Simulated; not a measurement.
Entries from a set of simulations; values are calculated unless marked as measured.

### Simulated STM of H-type GdCl2, 2 layers, 3R stacking

The cell holds 6 atoms: 4 Cl and 2 Gd. Its edges and angles: a = 3.706 Å, b = 3.706 Å, c = 26.558 Å, α = 90.0°, β = 90.0°, γ = 120.0°. Vacuum lies along c.

```xyz
6
Lattice="3.7064 0.0000 0.0000 -1.8532 3.2098 0.0000 0.0000 0.0000 26.5582" Properties=species:S:1:pos:R:3
Cl    0.0000    2.1399    8.5000
Gd    0.0000    0.0000   10.1796
Cl    0.0000    2.1399   11.8578
Cl    1.8532    1.0699   14.6999
Gd    0.0000    2.1399   16.3785
Cl    1.8532    1.0699   18.0582
```

* method: plane-wave DFT, LDA, built-in PAW; Tersoff-Hamann images (and 1 further level or step)
* program: unnamed code
* settings of one run: cutoff 420 eV, 18×18×1 k-mesh, smearing width 0.05 eV, collinear spin, surface H-type GdCl2, 2 layers, 3R stacking, biases (-1.2, -2, -2.8, 1.2, 2, 2.8) V, heights (3.5) Å, starting moments 0.01 7.03 0.01 0.01 7.03 0.01 μB
* cost: 4 runs, 8.6 min in all on 4 threads of Arm Neoverse V2, shared host (the runs of this entry)
* notes: The run is spin-polarised, with a total moment of 15.35 μB a cell (absolute 15.45). The program’s warnings: moment headroom below auto and xc potential rough in thin density. Spin-orbit coupling is left out, which matters for the bands of elements this heavy.
* work function: 4.32 eV
* filled states, sample bias -1.2 V, setpoint the mean density at 3.5 Å: corrugation 0.16 Å, highest over Cl
* filled states, sample bias -2 V, setpoint the mean density at 3.5 Å: corrugation 0.16 Å, highest over Cl
* filled states, sample bias -2.8 V, setpoint the mean density at 3.5 Å: corrugation 0.16 Å, highest over Cl
* empty states, sample bias +1.2 V, setpoint the mean density at 3.5 Å: corrugation 0.19 Å, highest over Cl
* empty states, sample bias +2 V, setpoint the mean density at 3.5 Å: corrugation 0.14 Å, highest over Cl
* empty states, sample bias +2.8 V, setpoint the mean density at 3.5 Å: corrugation 0.062 Å, highest over Cl

The bright spots lie over Cl in the filled states and over Cl in the empty states, with corrugations from 0.062 to 0.19 Å. Between 3 and 5 Å the density falls as exp(−2κz) with κ from 0.79 to 1.33 Å⁻¹, so the current drops by a factor of 4.8 to 14 per ångström.

[Logs are printed without paths, hosts, clocks, repeated set-up lines and the standing remarks that a program may print on its own settings, such as how far it seeks lower states.]

[Hosts, paths, dates, database ids (printed as entryN), source tags and the programs' standing remarks are cut or masked in the printed files.]
